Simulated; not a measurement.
# free-standing triangular Fe monolayer: which magnetic order is lowest

Does free-standing triangular Fe monolayer prefer parallel or opposed moments?

Calculated with an electronic-structure code; PBE; plane-wave spin-polarised DFT, collinear, PAW, relaxation of atoms; PAW set soft_1.

In doubt: warnings of the run leave room for a lower electronic state (step 5), so energies may not be the lowest and differences between runs may mislead.

## Step 1: Starting point

The cell holds 1 atom: 1 Fe. Its edges and angles: a = 2.671 Å, b = 2.671 Å, c = 14.000 Å, α = 90.0°, β = 90.0°, γ = 120.0°. model lattice. Vacuum lies along c.

## Step 2: A first, coarse relaxation

Contents of input.yaml:

```yaml
crystal:
  lattice:
    - [2.671, 0.0, 0.0]
    - [-1.3355, 2.313154, 0.0]
    - [0.0, 0.0, 14.0]
  atoms:
    - { symbol: Fe, position: [0.0, 0.0, 0.5], spin: 2.8 }
magnetization:
  spin_polarized: true
kpoints:
  mp_grid: { grid: [12, 12, 1] }
hamiltonian:
  xc: pbe
  pseudopotentials: { kind: paw, paw: { folder: soft_1 } }
scf:
  occupations: { method: fermi_dirac, width: 0.05 }
  lower_state_search: "off"
relax:
  adjacent_minimum: "off"
  f_tol: 0.05
  max_steps: 40
```

Launch:

```bash
$ dft run input.yaml --threads 4 --pin off --max-ram 8192MiB --backend cpu --events-out ev --progress --plain --runs-dir out
```

Numbers of over 12 decimals in the logs are rounded to 6 here.

Output:

```text
Engine: dft, aarch64-unknown-linux-gnu
Pseudopotentials: kind: paw
Pseudopotential: Fe, paw, valence charge 16, recommended cutoff 420 eV (normal), soft_1/Fe.paw
Functional definition: PBE
  parameter kappa = 0.804
  parameter beta = 0.066725
  exchange = pbe_x(kappa = kappa, mu = beta*pi^2/3)
  correlation = pbe_c(beta = beta)
Crystal: 1 atoms, lattice volume = 86.498 Å³
Basis set: ecut = 420 eV, 1733 PW (Γ), exchange–correlation on 36×36×192 points (8 copies of the dense FFT grid, shifted against one another)
Bands: 14, of which v1, the nominal top of the filled ones, is band 8 counted from 1 (7 counted from 0)
Symmetry: 24 space group operations
Space group: P6/mmm (ITA 191), of the structure as read, at distance tolerance 4.4e-5 Å
Magnetic group: BNS 191.233 (UNI 1463), of the structure as read, at distance tolerance 4.4e-5 Å
k-points: 19 of 144
Non-local potential: Fe, projectors of the file, l = 0: 3, l = 1: 2, l = 2: 3, l = 3: 1
PAW form: soft (Blöchl's): semilocal exchange-correlation on the pseudo side does not see the compensation charge
PAW one-centre angular grid: Fe, 590 points (default); XC on 64 Gauss nodes
Initial density: superposition of atomic densities (neutral atoms: chi_scale 0, normalization atom)
Starting moments: Σ|m| = 2.8 μB on 1 of 1 site
Initial wavefunctions: pseudopotential atomic-orbital guess
Functional: x = pbe(κ = 0.804, μ = 0.219515), c = pbe(β = 0.066725)
SCF iter   1: F=—  HF=-4478.902403 eV  |F-HF|=—  |Δ(HF+E_count)|=         —  Δρ=2.56e-2 (↑2.56e-2 ↓2.46e-2)  dr2=2.01e0  dr2_m=1.58e-1  M=2.855 μB ∫|m|=2.860 μB  β_m=1.00  ethr=3.10e-3  ⟨swp⟩=5.9  Hψ=2976  notcnv=0
preconditioner: auto → LDOS  [metal: Δε(μ)=0.022 eV  Ē_g=8.241 eV  σ=0.050 eV  W_gap=0.11  n_scr=8 (ndim 8)  ℏωp=11.3 eV  f_vac=0.678  D(μ)=1.79/eV (n_scr^D=8)]
spin=Collinear: LDOS preconditioning applied to the charge; magnetization (m = ρ↑ − ρ↓) channel mixes plain (no charge-response kernel on spin).
SCF iter   2: F=—  HF=-4478.762991 eV  |F-HF|=—  |Δ(HF+E_count)|=   1.39e-1  Δρ=1.32e-2 (↑1.32e-2 ↓8.67e-3)  dr2=7.39e-1  dr2_m=2.24e-2  M=2.858 μB ∫|m|=2.927 μB  β_m=1.00  ethr=3.10e-3  ⟨swp⟩=2.5  Hψ=1205  notcnv=0  defer=19
SCF iter   3: F=—  HF=-4478.594524 eV  |F-HF|=—  |Δ(HF+E_count)|=   1.68e-1  Δρ=4.52e-3 (↑4.20e-3 ↓4.52e-3)  dr2=1.07e-1  dr2_m=6.15e-3  M=2.858 μB ∫|m|=2.953 μB  β_m=1.00  ethr=3.10e-3  ⟨swp⟩=2.4  Hψ=871  notcnv=0  defer=19
SCF iter   4: F=—  HF=-4478.607644 eV  |F-HF|=—  |Δ(HF+E_count)|=   1.31e-2  Δρ=4.14e-3 (↑2.68e-3 ↓4.14e-3)  dr2=1.78e-2  dr2_m=2.42e-3  M=2.860 μB ∫|m|=2.977 μB  β_m=1.00  ethr=6.70e-4  ⟨swp⟩=2.2  Hψ=950  notcnv=0  defer=21
SCF iter   5: F=—  HF=-4478.635592 eV  |F-HF|=—  |Δ(HF+E_count)|=   2.79e-2  Δρ=1.94e-3 (↑1.94e-3 ↓1.43e-3)  dr2=5.37e-3  dr2_m=9.30e-4  M=2.874 μB ∫|m|=2.998 μB  β_m=1.00  ethr=1.11e-4  ⟨swp⟩=2.4  Hψ=985  notcnv=0  defer=21
SCF iter   6: F=—  HF=-4478.643790 eV  |F-HF|=—  |Δ(HF+E_count)|=   8.20e-3  Δρ=9.49e-4 (↑9.13e-4 ↓9.49e-4)  dr2=6.26e-4  dr2_m=4.45e-4  M=2.878 μB ∫|m|=3.012 μB  β_m=0.30  ethr=3.36e-5  ⟨swp⟩=2.0  Hψ=784  notcnv=0  defer=21
Mixer restart at iter 6: flushing history
spin-set hold released at iteration 6 (site moments contracting): the magnetisation degrees of freedom join the quasi-Newton model from the next iteration; the mixer history was flushed
SCF iter   7: F=—  HF=-4478.650517 eV  |F-HF|=—  |Δ(HF+E_count)|=   6.73e-3  Δρ=9.97e-4 (↑8.24e-4 ↓9.97e-4)  dr2=4.10e-4  dr2_m=5.35e-4  M=2.883 μB ∫|m|=3.019 μB  β_m=0.65  ethr=3.91e-6  ⟨swp⟩=2.5  Hψ=866  notcnv=0  defer=21
SCF iter   8: F=—  HF=-4478.657741 eV  |F-HF|=—  |Δ(HF+E_count)|=   7.22e-3  Δρ=7.21e-4 (↑7.21e-4 ↓6.83e-4)  dr2=2.14e-5  dr2_m=3.82e-4  M=2.905 μB ∫|m|=3.044 μB  β_m=0.82  ethr=2.56e-6  ⟨swp⟩=2.1  Hψ=1024  notcnv=0  defer=21
SCF iter   9: F=—  HF=-4478.657977 eV  |F-HF|=—  |Δ(HF+E_count)|=   2.36e-4  Δρ=4.50e-4 (↑3.63e-4 ↓4.50e-4)  dr2=4.06e-4  dr2_m=6.80e-6  M=2.918 μB ∫|m|=3.057 μB  β_m=0.66  ethr=1.34e-7  ⟨swp⟩=2.5  Hψ=1116  notcnv=0  defer=21
SCF iter  10: F=—  HF=-4478.657914 eV  |F-HF|=—  |Δ(HF+E_count)|=   6.34e-5  Δρ=8.29e-5 (↑3.12e-5 ↓8.29e-5)  dr2=6.33e-6  dr2_m=1.40e-6  M=2.919 μB ∫|m|=3.056 μB  β_m=0.65  ethr=1.34e-7  ⟨swp⟩=2.0  Hψ=979  notcnv=0  defer=21
SCF iter  11: F=—  HF=-4478.657908 eV  |F-HF|=—  |Δ(HF+E_count)|=   6.01e-6  Δρ=3.87e-5 (↑2.78e-5 ↓3.87e-5)  dr2=3.00e-6  dr2_m=4.77e-7  M=2.920 μB ∫|m|=3.056 μB  β_m=0.76  ethr=3.95e-8  ⟨swp⟩=2.1  Hψ=738  notcnv=0  defer=21
SCF iter  12: F=—  HF=-4478.657909 eV  |F-HF|=—  |Δ(HF+E_count)|=   1.64e-6  Δρ=2.53e-5 (↑1.32e-5 ↓2.53e-5)  dr2=7.87e-7  dr2_m=1.86e-7  M=2.920 μB ∫|m|=3.057 μB  β_m=0.81  ethr=1.88e-8  ⟨swp⟩=1.5  Hψ=533  notcnv=0  defer=21
SCF iter  13: F=-4478.657910 eV  HF=-4478.657910 eV  |F-HF|=7.82e-8  |Δ(HF+E_count)|=   7.15e-7  Δρ=6.59e-6 (↑5.08e-6 ↓6.59e-6)  dr2=1.62e-8  dr2_m=2.56e-8  M=2.921 μB ∫|m|=3.057 μB  ethr=6.25e-10  ⟨swp⟩=3.4  Hψ=1870  notcnv=0
SCF 1 converged in 13 iterations: F = -4478.657910 eV  dr2 = 1.62e-8
[...]
relax step   1: F+E_penalty+E_count = -4478.65791020 eV  Δ(F+E_penalty+E_count) = +0.000e0 eV  max|allowed force component| = 0.000e0 eV/Å  Δτ_max = 0.0000 Å  (13 SCF iters, accepted)
SCF converged after 13 iterations
Magnetization: 2.9215 μB (9.4607 up, 6.5393 down)
Absolute magnetization: 3.0569 μB (∫|ρ↑−ρ↓|, with the PAW one-centre terms)
Spin contamination: 0.0745 ħ² per cell (⟨S²⟩ above its minimum at these occupations)
Per-site moments (μB) at R_I (Å): [(2.927307, 1.101788)]
Free energy (F): -4478.657910 eV
Harris-Foulkes:  -4478.657910 eV  (|F-HF|=7.82e-8)
Internal energy: -4478.639269 eV  (E = F + TS)
E sigma→0 (E₀):  -4478.648590 eV
Entropy (-TS):   -0.018641 eV (-18.641 meV/atom)
Fermi energy:    -1.126919 eV
--- Per-component energies (eV) ---
  E_band       = -525.697613
  E_kinetic    = 324.261860
  E_local      = -9466.488610  (includes V_loc(G=0)·N_el)
  E_nonlocal   = 294.900285
  E_hartree    = 4394.441096
  E_xc         = -106.563365
  E_vxc        = -136.519119  (∫ρ·V_xc dr)
  E_paw        = -1385.277682  (= ΣΔE_a)
  E_vpaw       = -330.747360  (= ΣTr[D̂ρ^β])
  E_aug_tail   = -0.000976  (compensation charges beyond the density's cutoff)
  E_ewald      = 1466.088124
  E_smearing   = -0.018641  (= −TS)
  E_closure    = -0.000000  (closes the sum)
  Σ components = -4478.657910   (vs F -4478.657910, Δ=0.00e0)
--- Forces (eV/Å), atoms counted from 1 ---
  atom   1  Fe     0.00000000     0.00000000     0.00000000
  max |Σ_I F_I| component: 1.31e-31 eV/Å
--- Relaxed structure (1 steps of the walk, 1 accepted, 0 SCFs on fresh bases) ---
  F+E_penalty+E_count = -4478.65791020 eV   max|allowed force component| = 0.000e0 eV/Å
  atoms:
    - { symbol: Fe, position: [0.0, 0.0, 0.5] }
```

It took 1.1 s on 4 threads of Arm Neoverse V1, shared host; peak memory 0.32 GiB; 3.6 s of CPU time.

The forces vanish from the start, and no atom moves.

## Step 3: Relaxing the structure

input.yaml, the sections that differ from step 2:

```yaml
crystal:
  lattice:
    - [2.67100008, 0.0, 0.0]
    - [-1.33550004, 2.31315393, 0.0]
    - [0.0, 0.0, 14.0]
  atoms:
    - { symbol: Fe, position: [0.0, 0.0, 0.5], spin: 2.8 }
kpoints:
  mp_grid: { grid: [16, 16, 1] }
relax:
  adjacent_minimum: "off"
  f_tol: 0.01
  max_steps: 60
# magnetization, hamiltonian, scf: as in step 2
```

Output:

```text
[...]
Crystal: 1 atoms, lattice volume = 86.498 Å³
Basis set: ecut = 420 eV, 1733 PW (Γ), exchange–correlation on 36×36×192 points (8 copies of the dense FFT grid, shifted against one another)
Bands: 14, of which v1, the nominal top of the filled ones, is band 8 counted from 1 (7 counted from 0)
Symmetry: 24 space group operations
[...]
k-points: 30 of 256
[...]
Starting moments: Σ|m| = 2.8 μB on 1 of 1 site
[...]
SCF iter   1: F=—  HF=-4478.909727 eV  |F-HF|=—  |Δ(HF+E_count)|=         —  Δρ=2.74e-2 (↑2.74e-2 ↓2.33e-2)  dr2=1.89e0  dr2_m=2.00e-1  M=2.988 μB ∫|m|=2.989 μB  β_m=1.00  ethr=3.10e-3  ⟨swp⟩=5.9  Hψ=4747  notcnv=0
[...]
SCF iter  15: F=-4478.679590 eV  HF=-4478.679590 eV  |F-HF|=1.71e-8  |Δ(HF+E_count)|=   2.23e-8  Δρ=5.22e-6 (↑5.22e-6 ↓3.57e-6)  dr2=9.34e-8  dr2_m=1.61e-9  M=2.992 μB ∫|m|=3.110 μB  ethr=6.25e-10  ⟨swp⟩=2.9  Hψ=3084  notcnv=0
SCF 1 converged in 15 iterations: F = -4478.679590 eV  dr2 = 9.34e-8
[...]
relax step   1: F+E_penalty+E_count = -4478.67958960 eV  Δ(F+E_penalty+E_count) = +0.000e0 eV  max|allowed force component| = 0.000e0 eV/Å  Δτ_max = 0.0000 Å  (15 SCF iters, accepted)
SCF converged after 15 iterations
Magnetization: 2.9925 μB (9.4962 up, 6.5038 down)
Absolute magnetization: 3.1096 μB (∫|ρ↑−ρ↓|, with the PAW one-centre terms)
[...]
Per-site moments (μB) at R_I (Å): [(2.983557, 1.101788)]
Free energy (F): -4478.679590 eV
[...]
Internal energy: -4478.666280 eV  (E = F + TS)
E sigma→0 (E₀):  -4478.672935 eV
Entropy (-TS):   -0.013310 eV (-13.310 meV/atom)
Fermi energy:    -1.132742 eV
[...]
--- Relaxed structure (1 steps of the walk, 1 accepted, 0 SCFs on fresh bases) ---
  F+E_penalty+E_count = -4478.67958960 eV   max|allowed force component| = 0.000e0 eV/Å
  atoms:
    - { symbol: Fe, position: [0.0, 0.0, 0.5] }
```

Elapsed: 1.7 s, on 4 threads; peak memory 0.35 GiB.

The forces vanish from the start, and no atom moves.

## Step 4: Order 1, typed as ferro +

The first start has every moment pointing the same way.

input.yaml, the sections that differ from step 3:

```yaml
scf:
  occupations: { method: fermi_dirac, width: 0.05 }
checkpoint:
  write: ground.run
  compress: false
  write_wavefunctions: false
  write_every: 100000
# crystal, magnetization, kpoints, hamiltonian: as in step 3
# relax: removed
```

Output:

```text
[...]
Crystal: 1 atoms, lattice volume = 86.498 Å³
Basis set: ecut = 420 eV, 1733 PW (Γ)
Bands: 14, of which v1, the nominal top of the filled ones, is band 8 counted from 1 (7 counted from 0)
Symmetry: 24 space group operations
[...]
k-points: 30 of 256
[...]
Starting moments: Σ|m| = 2.8 μB on 1 of 1 site
[...]
SCF iter   1: F=—  HF=-4478.313564 eV  |F-HF|=—  |Δ(HF+E_count)|=         —  Δρ=2.72e-2 (↑2.50e-2 ↓2.72e-2)  dr2=6.36e-1  dr2_m=4.71e-1  M=3.138 μB ∫|m|=3.146 μB  β_m=0.30  ethr=3.10e-3  ⟨swp⟩=6.0  Hψ=4735  notcnv=0
[...]
SCF iter  10: F=-4478.679582 eV  HF=-4478.679582 eV  |F-HF|=6.02e-9  |Δ(HF+E_count)|=   1.61e-8  Δρ=1.64e-6 (↑5.44e-7 ↓1.64e-6)  dr2=1.32e-9  dr2_m=7.91e-10  M=2.992 μB ∫|m|=3.110 μB  ethr=4.62e-10  ⟨swp⟩=1.0  Hψ=2177  notcnv=0
SCF 1 converged in 10 iterations: F = -4478.679582 eV  dr2 = 1.32e-9
[...]
SCF converged after 10 iterations
Magnetization: 2.9925 μB (9.4962 up, 6.5038 down)
Absolute magnetization: 3.1096 μB (∫|ρ↑−ρ↓|, with the PAW one-centre terms)
[...]
Per-site moments (μB) at R_I (Å): [(2.983534, 1.101788)]
Free energy (F): -4478.679582 eV
[...]
Internal energy: -4478.666272 eV  (E = F + TS)
E sigma→0 (E₀):  -4478.672927 eV
Entropy (-TS):   -0.013310 eV (-13.310 meV/atom)
Fermi energy:    -1.133377 eV
[...]
```

Run time: 1.3 s. Hardware: 4 threads; peak memory 0.34 GiB; 4.1 s of CPU time.

Site moment by atom:

| atom | site moment (μB) |
| --- | --- |
| Fe1 | 2.98 |

The run ends ferromagnetic, with moments up to 2.98 μB.

## Step 5: Run 2 (antiferro q=(0,1/2,0) +−)

Wavevectors q are in fractions of the reciprocal vectors of the first cell as typed.

Now an order with opposed moments, at the same cutoff and smearing.

This order needs a doubled cell of 2 atoms.

input.yaml, the sections that differ from step 4:

```yaml
crystal:
  lattice:
    - [2.67100008, 0.0, 0.0]
    - [-2.67100008, 4.62630786, 0.0]
    - [0.0, 0.0, 14.0]
  atoms:
    - { symbol: Fe, position: [0.0, 0.0, 0.5], spin: 2.8 }
    - { symbol: Fe, position: [0.0, 0.5, 0.5], spin: -2.8 }
kpoints:
  mp_grid: { grid: [16, 8, 1] }
# magnetization, hamiltonian, scf, checkpoint: as in step 4
```

Output:

```text
[...]
Crystal: 2 atoms, lattice volume = 172.996 Å³
Basis set: ecut = 420 eV, 3397 PW (Γ)
Bands: 23, of which v1, the nominal top of the filled ones, is band 16 counted from 1 (15 counted from 0)
Symmetry: 8 space group operations
[...]
k-points: 41 of 128
[...]
Starting moments: Σ|m| = 5.6 μB on 2 of 2 sites
Starting magnetic order: antiferromagnet; a translation exchanges its spin sublattices: spin-degenerate at every k-point
[...]
SCF iter   1: F=—  HF=-8956.424715 eV  |F-HF|=—  |Δ(HF+E_count)|=         —  Δρ=2.37e-2 (↑2.37e-2 ↓2.37e-2)  dr2=1.30e0  dr2_m=7.26e-1  M=0.000 μB ∫|m|=6.346 μB  β_m=0.30  ethr=3.10e-3  ⟨swp⟩=7.9  Hψ=4787  notcnv=0  defer=1
[...]
SCF iter  10: F=-8957.015908 eV  HF=-8957.015908 eV  |F-HF|=4.33e-9  |Δ(HF+E_count)|=   2.36e-8  Δρ=1.64e-6 (↑1.64e-6 ↓1.64e-6)  dr2=8.23e-9  dr2_m=1.62e-9  M=0.000 μB ∫|m|=6.301 μB  ethr=9.44e-11  ⟨swp⟩=1.0  Hψ=2550  notcnv=0
SCF 1 converged in 10 iterations: F = -8957.015908 eV  dr2 = 8.23e-9
[...]
Symmetry: 4 space group operations
[...]
Starting moments: Σ|m| = 5.6 μB on 2 of 2 sites; this step starts from the density that it was given
[...]
the translation (0, 0.5, 0) carries every atom to within crystal.symmetry.tolerance of an atom of its element with the starting moment reversed, but both spin channels are solved: the run starts from a saved state that isn't shown to keep it, or this solve from the single point that its walk made first
iter 1 solved again at ethr=2.51e-11 eV; its pass at ethr=3.13e-6 eV (dr2=8.04e-9 eV) is discarded
[...]
SCF iter   4: F=—  HF=-8957.015884 eV  |F-HF|=—  |Δ(HF+E_count)|=   5.37e-4  Δρ=2.75e-5 (↑2.75e-5 ↓2.75e-5)  dr2=2.72e-6  dr2_m=4.83e-7  M=-0.000 μB ∫|m|=6.301 μB  ethr=1.56e-6  ⟨swp⟩=1.0  Hψ=4128  notcnv=0
an SCF along what the orbitals of the run's state read of its open shells (or to have them read: on a GPU, or by another smearing), with 4 of the crystal's symmetry operations and the antiferromagnet's anti-translation given up, reached no lower state that the run goes on to. This is no proof of a minimum
WARN: an SCF from ferromagnetic starting moments (-2.93, -2.93 Bohr magnetons, atom by atom) was not made, by what the run has read of turns of its moments that order reads lower: the deck asks for what bars it, or types moments that do (magnetization.spin_polarized, in the input reference, names some of the keys), or the run goes by scf.lower_state_search: light, the default, which as a rule tries one only behind a  [...]
SCF converged after 10 iterations
Magnetization: 0.0000 μB (16.0000 up, 16.0000 down)
Absolute magnetization: 6.3012 μB (∫|ρ↑−ρ↓|, with the PAW one-centre terms)
[...]
Per-site moments (μB) at R_I (Å): [(2.957733, 1.101788), (-2.957733, 1.101788)]
Free energy (F): -8957.015908 eV
[...]
Internal energy: -8956.980174 eV  (E = F + TS)
E sigma→0 (E₀):  -8956.998041 eV
Entropy (-TS):   -0.035734 eV (-17.867 meV/atom)
Fermi energy:    -1.135518 eV
[...]
```

Elapsed: 16 s, on 4 threads; peak memory 0.92 GiB; 59 s of CPU time.

Site moment by atom:

| atom | site moment (μB) |
| --- | --- |
| Fe1 | 2.96 |
| Fe2 | -2.96 |

The run ends antiferromagnetic, with moments up to 2.96 μB, 172 meV an atom above the first run in free energy.

## Step 6: Energies of the orders

Lowest of the starts tried; no proof of the ground state. Ranking, by row:

| typed order | final state | order kept | energy over the lowest (meV an atom) | energy (meV a magnetic atom) | largest moment (μB) | net moment (μB a cell) | atoms |
| --- | --- | --- | --- | --- | --- | --- | --- |
| ferro + | ferromagnetic | yes | 0 | 0 | 2.984 | 2.992 | 1 |
| antiferro q=(0,1/2,0) +- | antiferromagnetic | yes | 171.6 | 171.6 | 2.958 | 0 | 2 |

## Step 7: Results

```json
{"lowest state found": "ferromagnetic (typed ferro +)", "largest site moment in that state": "2.98 μB", "net moment a cell in that state": "2.99 μB", "next state": "antiferromagnetic, 172 meV a magnetic atom higher"}
```

In words: Of the runs that finished, the ferromagnetic state from the start «ferro +» lies lowest, with moments up to 2.98 μB, 172 meV a magnetic atom below the next, an antiferromagnetic state. The moments on Fe change by no more than 1 % between the orders, so they keep their size.

Caveats: Only free energies at a smearing of 0.05 eV are compared; with states at the Fermi level the differences shift at zero width. Only 2 distinct collinear end states were compared; further patterns, canted and longer-period orders are not in the ranking.

[Logs and program files are shortened in this print: banners, set-up blocks, solver, clock and traceback lines can be left out without a mark of their own.]

[Logs are printed without paths, hosts, clocks, repeated set-up lines and the standing remarks that a program may print on its own settings, such as how far it seeks lower states.]

[Hosts, paths, dates, database ids (printed as entryN), source tags and the programs' standing remarks are cut or masked in the printed files.]

[Where a cell is said to come from a database of computed structures, the database is the Materials Project.]
